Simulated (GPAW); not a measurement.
**SbBr3 monolayer: work function by functional and basis**

Wanted: work functions and dipole of SbBr3 monolayer, with the cost of each level. Where a layer proves gapped, the work function hangs on where the smearing puts the Fermi level, and the band edges take its place.

Main program and level: GPAW 26.7.0; GPAW, PAW setups; layer in a repeated cell with vacuum, relaxation of atoms and in-plane cell, in the first sound run; inputs show where later runs differ.

### 1. Set-up

The cell holds 8 atoms: 6 Br and 2 Sb. Its edges and angles: a = 6.432 Å, b = 6.432 Å, c = 18.933 Å, α = 90.0°, β = 90.0°, γ = 120.0°. Vacuum lies along c.

### 2. Relaxing the atoms

Forces are removed first; all later runs use this geometry.

Contents of run.py:

```python
import json
import numpy as np
from ase import Atoms
from ase.filters import FrechetCellFilter
from ase.optimize import BFGS
from gpaw import GPAW, PW

slab = Atoms(
    ['Br', 'Br', 'Br', 'Sb', 'Sb', 'Br', 'Br', 'Br'],
    positions=[
        [4.11632, 0.00000, 8.00000],
        [-2.05816, 3.56484, 8.00000],
        [1.15772, 2.00522, 8.00000],
        [-0.00000, 3.71337, 9.46644],
        [3.21588, 1.85669, 9.46644],
        [2.31543, 0.00000, 10.93288],
        [-1.15772, 2.00522, 10.93288],
        [2.05816, 3.56484, 10.93288]],
    cell=[[6.43175, 0.0, 0.0], [-3.21588, 5.57006, 0.0], [0.0, 0.0, 18.9329]],
    pbc=[True, True, True])

slab.calc = GPAW(mode=PW(600), xc='PBE', kpts={'size': (6, 6, 1), 'gamma': True},
                 occupations={'name': 'fermi-dirac', 'width': 0.05}, nbands='160%',
                 convergence={'density': 1e-05}, maxiter=200,
                 symmetry={'tolerance': 1e-3}, txt='slab.txt')
result = {}
# The in-plane cell is free; stress needs a cell that repeats along all three vectors
path = []
opt = BFGS(FrechetCellFilter(slab, mask=[1, 1, 0, 0, 0, 1]), maxstep=0.2)
opt.attach(lambda: path.append((slab.get_potential_energy(), slab.positions.tolist(), slab.get_forces().tolist())))
result['relaxed'] = bool(opt.run(fmax=0.02, steps=45))
result['path'] = path
result['cell'] = slab.cell.tolist()
print('in-plane lattice', slab.cell.cellpar().round(4)[[0, 1, 5]])
energy = slab.get_potential_energy()
fermi = slab.calc.get_fermi_level()
v = slab.calc.get_electrostatic_potential().mean((0, 1)) - fermi
n = slab.calc.get_pseudo_density().mean((0, 1))
L = slab.cell[2, 2]
z = np.arange(len(v)) * L / len(v)
low, high = slab.positions[:, 2].min(), slab.positions[:, 2].max()
below, above = np.interp([low - 5.8, high + 5.8], z, v)
slopes = [np.interp(x, z, np.gradient(v, z)) for x in (low - 5.8, high + 5.8)]
eps = np.array([[slab.calc.get_eigenvalues(k, s) for k in range(len(slab.calc.get_ibz_k_points()))]
                for s in range(slab.calc.get_number_of_spins())]) - fermi
top, bottom = eps[eps < 0].max(), eps[eps > 0].min()
dipole = slab.get_dipole_moment()[2]
print(f'energy {energy:.4f} eV, Fermi level {fermi:.4f} eV, dipole {dipole:.5f} e A')
print(f'potential 5.8 A off the faces, from the Fermi level: lower {below:.4f} eV, upper {above:.4f} eV')
print(f'slope of the potential there: lower {slopes[0]:.5f}, upper {slopes[1]:.5f} eV/A')
print(f'nearest levels on the mesh: {top:.4f} and {bottom:.4f} eV')
print('magnetic moment', round(slab.get_magnetic_moment(), 3))
result.update(energy=energy, fermi=fermi, dipole=dipole, below=below, above=above, slopes=slopes, edges=[top, bottom],
              z=z.tolist(), v=v.tolist(), n=n.tolist(), positions=slab.positions.tolist(),
              forces=slab.get_forces(apply_constraint=False).tolist(), moments=slab.get_magnetic_moments().tolist())
json.dump(result, open('result.json', 'w'))
```

Run with:

```bash
$ OMP_NUM_THREADS=1 OPENBLAS_NUM_THREADS=1 python run.py
```

What it wrote:

```text
Step          Energy          fmax
BFGS:    0      -18.714295        3.997259
BFGS:    1      -20.307138        3.163023
BFGS:    2      -23.014806        1.080463
BFGS:    3      -23.240573        0.596545
BFGS:    4      -23.269856        0.418470
BFGS:    5      -23.279484        0.359477
BFGS:    6      -23.310809        0.292646
BFGS:    7      -23.363203        0.368387
BFGS:    8      -23.443321        0.367201
BFGS:    9      -23.513126        0.236465
BFGS:   10      -23.538324        0.086064
BFGS:   11      -23.540776        0.059549
BFGS:   12      -23.541224        0.057361
BFGS:   13      -23.541831        0.054623
BFGS:   14      -23.543261        0.047954
BFGS:   15      -23.545952        0.052726
BFGS:   16      -23.549408        0.048889
BFGS:   17      -23.551458        0.023575
BFGS:   18      -23.551925        0.004858
in-plane lattice [  7.2045   7.2045 120.    ]
energy -23.5519 eV, Fermi level -3.0664 eV, dipole -0.00077 e A
potential 5.8 A off the faces, from the Fermi level: lower 5.6455 eV, upper 5.6460 eV
slope of the potential there: lower -0.00012, upper -0.00014 eV/A
nearest levels on the mesh: -1.1669 and 1.3276 eV
magnetic moment 0.0
```

Elapsed: 73 min, on 1 thread of Arm Neoverse V1, shared host; peak memory 1.2 GiB.

This step gave:

```
dipole along the normal                    : -7.67e-4 e·Å
levels nearest the Fermi level on the mesh : -1.167, 1.328 eV from the Fermi level
```

The electrostatic potential energy of an electron (without an applied field's), less the Fermi level, planar mean by z:

| z (Å) | electrostatic potential energy of an electron (without an applied field's), less the Fermi level, planar mean (eV) |
| --- | --- |
| 0 | 5.65 |
| 1 | 5.65 |
| 2 | 5.65 |
| 3 | 5.65 |
| 4 | 5.65 |
| 5 | 5.64 |
| 6 | 5.53 |
| 7 | 2.82 |
| 8 | -7.78 |
| 9 | -3.09 |
| 10 | -2.35 |
| 11 | -8.47 |
| 12 | 3.35 |
| 13 | 5.55 |
| 14 | 5.64 |
| 15 | 5.65 |
| 16 | 5.65 |
| 17 | 5.65 |
| 18 | 5.65 |

The pseudo valence density, planar mean oscillates, so the rows of the table below give means over windows of 1 Å about each position, cut where the curve ends. Its maxima inside the range that stand out by 2 % of the span (Å: e/Å³): 8.2: 0.296, 9.5: 0.712, 10.7: 0.296. Its minima: 8.8: 0.227, 10.2: 0.227.

Pseudo valence density, planar mean against z; means over each step:

| z (Å) | pseudo valence density, planar mean (e/Å³) |
| --- | --- |
| 4 | 1.8e-5 |
| 5 | 4.3e-4 |
| 6 | 0.0101 |
| 7 | 0.148 |
| 8 | 0.273 |
| 9 | 0.391 |
| 10 | 0.364 |
| 11 | 0.274 |
| 12 | 0.133 |
| 13 | 0.00835 |
| 14 | 3.3e-4 |
| 15 | 1.5e-5 |

The relaxation lowered the energy of the cell by 4.84 eV (energies extrapolated to zero smearing; the optimiser's log prints free energies). The largest force left on a free atom is 0.0023 eV/Å.

### 3. Plane waves, PBE

The work function is the vacuum plateau of the electrostatic potential less the Fermi level; a dipole layer lets the two faces have plateaus of their own.

This step: GPAW, PAW setups; slab in vacuum (GPAW 26.7.0).

The cell differs from the one that the last finished run ended in (c 18.933 → 19.307 Å).

Contents of run.py:

```python
import json
import numpy as np
from ase import Atoms
from gpaw import GPAW, PW

slab = Atoms(
    ['Br', 'Br', 'Br', 'Sb', 'Sb', 'Br', 'Br', 'Br'],
    positions=[
        [4.62230, 0.00000, 8.00000],
        [-2.31115, 4.00303, 8.00000],
        [1.29112, 2.23627, 8.00000],
        [0.00000, 4.15953, 9.65333],
        [3.60226, 2.07977, 9.65333],
        [2.58222, 0.00000, 11.30667],
        [-1.29111, 2.23627, 11.30667],
        [2.31115, 4.00303, 11.30667]],
    cell=[[7.20452, 0.0, 0.0], [-3.60226, 6.23929, 0.0], [0.0, 0.0, 19.3067]],
    pbc=[True, True, False])

slab.calc = GPAW(mode=PW(400), xc='PBE', kpts={'size': (6, 6, 1), 'gamma': True},
                 occupations={'name': 'fermi-dirac', 'width': 0.05}, nbands='160%',
                 convergence={'density': 1e-05}, maxiter=200,
                 poissonsolver={'dipolelayer': 'xy'},
                 symmetry={'tolerance': 1e-3}, txt='slab.txt')
result = {}
energy = slab.get_potential_energy()
fermi = slab.calc.get_fermi_level()
v = slab.calc.get_electrostatic_potential().mean((0, 1)) - fermi
n = slab.calc.get_pseudo_density().mean((0, 1))
L = slab.cell[2, 2]
z = np.arange(len(v)) * L / len(v)
low, high = slab.positions[:, 2].min(), slab.positions[:, 2].max()
below, above = np.interp([low - 5.8, high + 5.8], z, v)
slopes = [np.interp(x, z, np.gradient(v, z)) for x in (low - 5.8, high + 5.8)]
eps = np.array([[slab.calc.get_eigenvalues(k, s) for k in range(len(slab.calc.get_ibz_k_points()))]
                for s in range(slab.calc.get_number_of_spins())]) - fermi
top, bottom = eps[eps < 0].max(), eps[eps > 0].min()
dipole = slab.get_dipole_moment()[2]
print(f'energy {energy:.4f} eV, Fermi level {fermi:.4f} eV, dipole {dipole:.5f} e A')
print(f'potential 5.8 A off the faces, from the Fermi level: lower {below:.4f} eV, upper {above:.4f} eV')
print(f'slope of the potential there: lower {slopes[0]:.5f}, upper {slopes[1]:.5f} eV/A')
print(f'nearest levels on the mesh: {top:.4f} and {bottom:.4f} eV')
print('magnetic moment', round(slab.get_magnetic_moment(), 3))
result.update(energy=energy, fermi=fermi, dipole=dipole, below=below, above=above, slopes=slopes, edges=[top, bottom],
              z=z.tolist(), v=v.tolist(), n=n.tolist(), positions=slab.positions.tolist(),
              forces=slab.get_forces(apply_constraint=False).tolist(), moments=slab.get_magnetic_moments().tolist())
json.dump(result, open('result.json', 'w'))
```

What it wrote:

```text
energy -23.2817 eV, Fermi level -2.8373 eV, dipole -0.00102 e A
potential 5.8 A off the faces, from the Fermi level: lower 5.3652 eV, upper 5.3692 eV
slope of the potential there: lower -0.00000, upper 0.00000 eV/A
nearest levels on the mesh: -1.4463 and 1.0492 eV
magnetic moment 0.0
```

The job ended after 2.6 min (1 thread; peak memory 0.46 GiB).

Numbers from this step:

- dipole along the normal: -0.001020 e·Å
- levels nearest the Fermi level on the mesh: -1.446, 1.049 eV from the Fermi level
- upper work function: 5.369 eV
- lower work function: 5.365 eV
- upper ionisation energy: 6.816 eV

Electrostatic potential energy of an electron (without an applied field's), less the Fermi level, planar mean against z:

| z (Å) | electrostatic potential energy of an electron (without an applied field's), less the Fermi level, planar mean (eV) |
| --- | --- |
| 0.0 | 5.37 |
| 0.5 | 5.37 |
| 1.0 | 5.37 |
| 1.5 | 5.37 |
| 2.0 | 5.37 |
| 2.5 | 5.37 |
| 3.0 | 5.37 |
| 3.5 | 5.37 |
| 4.0 | 5.36 |
| 4.5 | 5.36 |
| 5.0 | 5.36 |
| 5.5 | 5.35 |
| 6.0 | 5.30 |
| 6.5 | 5.04 |
| 7.0 | 3.78 |
| 7.5 | -1.61 |
| 8.0 | -9.15 |
| 8.5 | -3.29 |
| 9.0 | -1.63 |
| 9.5 | -6.91 |
| 10.0 | -4.84 |
| 10.5 | -1.04 |
| 11.0 | -6.27 |
| 11.5 | -7.42 |
| 12.0 | 1.30 |
| 12.5 | 4.51 |
| 13.0 | 5.20 |
| 13.5 | 5.33 |
| 14.0 | 5.36 |
| 14.5 | 5.37 |
| 15.0 | 5.37 |
| 15.5 | 5.37 |
| 16.0 | 5.37 |
| 16.5 | 5.37 |
| 17.0 | 5.37 |
| 17.5 | 5.37 |
| 18.0 | 5.37 |
| 18.5 | 5.37 |
| 19.0 | 5.37 |

Pseudo valence density, planar mean against z:

z (Å), pseudo valence density, planar mean (e/Å³) and a bar from the least value:
```
     0.00      0.000 
     0.64      0.000 
     1.29      0.000 
     1.93      0.000 
     2.57      0.000 
     3.22      0.000 
     3.86      0.000 
     4.50      0.000 
     5.36      0.000 
     6.01      0.004 
     6.65      0.029 ##
     7.29      0.179 ##########
     7.94      0.257 ##############
     8.58      0.277 ###############
     9.22      0.325 #################
     9.87      0.559 ##############################
    10.51      0.238 #############
    11.15      0.273 ###############
    11.80      0.249 #############
    12.44      0.057 ###
    13.09      0.007 
    13.73      0.001 
    14.59      0.000 
    15.23      0.000 
    15.87      0.000 
    16.52      0.000 
    17.16      0.000 
    17.81      0.000 
    18.45      0.000 
    19.09      0.000
```

The layer is gapped, so the Fermi level lies somewhere inside the gap, set by smearing and numerics, and these work functions are no property of the material; the band edges below the vacuum level are. The potential is flat to 3.7e-6 eV/Å where it is read, so the vacuum is wide enough.

### 4. OptPBE vdW: xc = "optPBE-vdW"

The same geometry under optPBE-vdW, to see how far the functional moves the levels against the vacuum (the van der Waals functionals take revPBE setups).

Edit run.py of step 3 so:

```diff
@@ -19,3 +19,3 @@
 
-slab.calc = GPAW(mode=PW(400), xc='PBE', kpts={'size': (6, 6, 1), 'gamma': True},
+slab.calc = GPAW(mode=PW(400), xc='optPBE-vdW', kpts={'size': (6, 6, 1), 'gamma': True},
                  occupations={'name': 'fermi-dirac', 'width': 0.05}, nbands='160%',
```

What it wrote:

```text
energy -125.5003 eV, Fermi level -2.9931 eV, dipole -0.00102 e A
potential 5.8 A off the faces, from the Fermi level: lower 5.5625 eV, upper 5.5665 eV
slope of the potential there: lower -0.00001, upper 0.00001 eV/A
nearest levels on the mesh: -1.4565 and 1.0683 eV
magnetic moment 0.0
```

Wall time 2.8 min (1 thread); peak memory 0.99 GiB.

This step gave:

```
dipole along the normal                    : -0.001019 e·Å
levels nearest the Fermi level on the mesh : -1.456, 1.068 eV from the Fermi level
upper work function                        : 5.567 eV
lower work function                        : 5.562 eV
upper ionisation energy                    : 7.023 eV
```

The electrostatic potential energy of an electron (without an applied field's), less the Fermi level, planar mean by z:

| z (Å) | electrostatic potential energy of an electron (without an applied field's), less the Fermi level, planar mean (eV) |
| --- | --- |
| 0 | 5.56 |
| 1 | 5.56 |
| 2 | 5.56 |
| 3 | 5.56 |
| 4 | 5.56 |
| 5 | 5.56 |
| 6 | 5.49 |
| 7 | 3.92 |
| 8 | -9.08 |
| 9 | -1.60 |
| 10 | -4.82 |
| 11 | -6.22 |
| 12 | 1.41 |
| 13 | 5.37 |
| 14 | 5.56 |
| 15 | 5.57 |
| 16 | 5.57 |
| 17 | 5.57 |
| 18 | 5.57 |
| 19 | 5.57 |

Table of pseudo valence density, planar mean by z:

| z (Å) | pseudo valence density, planar mean (e/Å³) |
| --- | --- |
| 0.00 | 0 |
| 0.43 | 0 |
| 1.07 | 0 |
| 1.50 | 0 |
| 2.15 | 0 |
| 2.57 | 0 |
| 3.00 | 0 |
| 3.65 | 3.2e-6 |
| 4.08 | 1.2e-5 |
| 4.72 | 8.1e-5 |
| 5.15 | 3.0e-4 |
| 5.58 | 0.00107 |
| 6.22 | 0.00762 |
| 6.65 | 0.0293 |
| 7.29 | 0.179 |
| 7.72 | 0.270 |
| 8.15 | 0.273 |
| 8.80 | 0.238 |
| 9.22 | 0.325 |
| 9.87 | 0.559 |
| 10.30 | 0.231 |
| 10.94 | 0.297 |
| 11.37 | 0.257 |
| 11.80 | 0.249 |
| 12.44 | 0.0569 |
| 12.87 | 0.0149 |
| 13.51 | 0.00204 |
| 13.94 | 5.6e-4 |
| 14.37 | 1.6e-4 |
| 15.02 | 2.2e-5 |
| 15.45 | 5.6e-6 |
| 16.09 | 1.1e-6 |
| 16.52 | 0 |
| 16.95 | 0 |
| 17.59 | 0 |
| 18.02 | 0 |
| 18.66 | 0 |
| 19.09 | 0 |

Force by atom:

| atom | x (eV/Å) | y (eV/Å) | z (eV/Å) | size |
| --- | --- | --- | --- | --- |
| Br1 | 0.135 | 0.000 | -0.139 | 0.194 |
| Br2 | -0.068 | 0.117 | -0.139 | 0.194 |
| Br3 | -0.068 | -0.117 | -0.139 | 0.194 |
| Sb4 | 0.000 | 0.000 | 0.000 | 0.000 |
| Sb5 | 0.000 | 0.000 | 0.000 | 0.000 |
| Br6 | -0.135 | 0.000 | 0.139 | 0.194 |
| Br7 | 0.068 | -0.117 | 0.139 | 0.194 |
| Br8 | 0.068 | 0.117 | 0.139 | 0.194 |

The highest filled level lies 1.46 eV under the Fermi level, so the ionisation energy from the upper face is 5.567 + 1.46 = 7.023 eV, against 6.816 eV in the base run.

### 5. Self-consistent run: xc = "RPBE"

The same geometry under RPBE, to see how far the functional moves the levels against the vacuum.

Edit run.py of step 4 so:

```diff
@@ -19,3 +19,3 @@
 
-slab.calc = GPAW(mode=PW(400), xc='optPBE-vdW', kpts={'size': (6, 6, 1), 'gamma': True},
+slab.calc = GPAW(mode=PW(400), xc='RPBE', kpts={'size': (6, 6, 1), 'gamma': True},
                  occupations={'name': 'fermi-dirac', 'width': 0.05}, nbands='160%',
```

What it wrote:

```text
energy -21.5171 eV, Fermi level -2.6881 eV, dipole -0.00102 e A
potential 5.8 A off the faces, from the Fermi level: lower 5.2248 eV, upper 5.2288 eV
slope of the potential there: lower -0.00000, upper 0.00000 eV/A
nearest levels on the mesh: -1.5004 and 1.0473 eV
magnetic moment 0.0
```

It took 2.7 min on 1 thread; peak memory 0.46 GiB.

Numbers from this step:

```yaml
levels_nearest_the_fermi_level_on_the_mesh: -1.500, 1.047 eV from the Fermi level
upper_work_function: 5.229 eV
lower_work_function: 5.225 eV
upper_ionisation_energy: 6.729 eV
```

The highest filled level lies 1.50 eV under the Fermi level, so the ionisation energy from the upper face is 5.229 + 1.50 = 6.729 eV, against 6.816 eV in the base run.

### 6. Self-consistent run: xc = "revPBE"

The same geometry under revPBE, to see how far the functional moves the levels against the vacuum.

Edit run.py of step 5 so:

```diff
@@ -19,3 +19,3 @@
 
-slab.calc = GPAW(mode=PW(400), xc='RPBE', kpts={'size': (6, 6, 1), 'gamma': True},
+slab.calc = GPAW(mode=PW(400), xc='revPBE', kpts={'size': (6, 6, 1), 'gamma': True},
                  occupations={'name': 'fermi-dirac', 'width': 0.05}, nbands='160%',
```

What it wrote:

```text
energy -21.6073 eV, Fermi level -2.6954 eV, dipole -0.00102 e A
potential 5.8 A off the faces, from the Fermi level: lower 5.2226 eV, upper 5.2267 eV
slope of the potential there: lower -0.00000, upper 0.00000 eV/A
nearest levels on the mesh: -1.4983 and 1.0435 eV
magnetic moment 0.0
```

Elapsed: 2.6 min, on 1 thread; peak memory 0.46 GiB.

Numbers from this step:

```
dipole along the normal                    : -0.001020 e·Å
levels nearest the Fermi level on the mesh : -1.498, 1.044 eV from the Fermi level
upper work function                        : 5.227 eV
lower work function                        : 5.223 eV
upper ionisation energy                    : 6.725 eV
```

The highest filled level lies 1.50 eV under the Fermi level, so the ionisation energy from the upper face is 5.227 + 1.50 = 6.725 eV, against 6.816 eV in the base run.

### 7. Self-consistent run: xc = "LDA"

The same geometry under LDA, to see how far the functional moves the levels against the vacuum.

Edit run.py of step 6 so:

```diff
@@ -19,3 +19,3 @@
 
-slab.calc = GPAW(mode=PW(400), xc='revPBE', kpts={'size': (6, 6, 1), 'gamma': True},
+slab.calc = GPAW(mode=PW(400), xc='LDA', kpts={'size': (6, 6, 1), 'gamma': True},
                  occupations={'name': 'fermi-dirac', 'width': 0.05}, nbands='160%',
```

What it wrote:

```text
energy -26.6494 eV, Fermi level -3.1766 eV, dipole -0.00102 e A
potential 5.8 A off the faces, from the Fermi level: lower 5.6859 eV, upper 5.6899 eV
slope of the potential there: lower -0.00000, upper 0.00000 eV/A
nearest levels on the mesh: -1.3799 and 1.0262 eV
magnetic moment 0.0
```

Elapsed: 2.6 min, on 1 thread; peak memory 0.46 GiB.

This step gave:

* dipole along the normal: -0.001022 e·Å
* levels nearest the Fermi level on the mesh: -1.380, 1.026 eV from the Fermi level
* upper work function: 5.690 eV
* lower work function: 5.686 eV
* upper ionisation energy: 7.070 eV

The highest filled level lies 1.38 eV under the Fermi level, so the ionisation energy from the upper face is 5.690 + 1.38 = 7.070 eV, against 6.816 eV in the base run.

### 8. Self-consistent run: xc = "vdW-DF2"

The same geometry under vdW-DF2, to see how far the functional moves the levels against the vacuum (the van der Waals functionals take revPBE setups).

Edit run.py of step 7 so:

```diff
@@ -19,3 +19,3 @@
 
-slab.calc = GPAW(mode=PW(400), xc='LDA', kpts={'size': (6, 6, 1), 'gamma': True},
+slab.calc = GPAW(mode=PW(400), xc='vdW-DF2', kpts={'size': (6, 6, 1), 'gamma': True},
                  occupations={'name': 'fermi-dirac', 'width': 0.05}, nbands='160%',
```

What it wrote:

```text
energy -635.4699 eV, Fermi level -3.1198 eV, dipole -0.00102 e A
potential 5.8 A off the faces, from the Fermi level: lower 5.7294 eV, upper 5.7335 eV
slope of the potential there: lower -0.00001, upper 0.00001 eV/A
nearest levels on the mesh: -1.4534 and 1.0475 eV
magnetic moment 0.0
```

The job ended after 2.8 min (1 thread; peak memory 0.99 GiB).

Numbers from this step:

```yaml
dipole_along_the_normal: -0.001020 e·Å
levels_nearest_the_fermi_level_on_the_mesh: -1.453, 1.048 eV from the Fermi level
upper_work_function: 5.733 eV
lower_work_function: 5.729 eV
upper_ionisation_energy: 7.187 eV
```

The highest filled level lies 1.45 eV under the Fermi level, so the ionisation energy from the upper face is 5.733 + 1.45 = 7.187 eV, against 6.816 eV in the base run.

(Part 1 of 2 ends here.)

[Logs are printed without paths, hosts, clocks, repeated set-up lines and the standing remarks that a program may print on its own settings, such as how far it seeks lower states.]

[Hosts, paths, dates, database ids (printed as entryN), source tags and the programs' standing remarks are cut or masked in the printed files.]
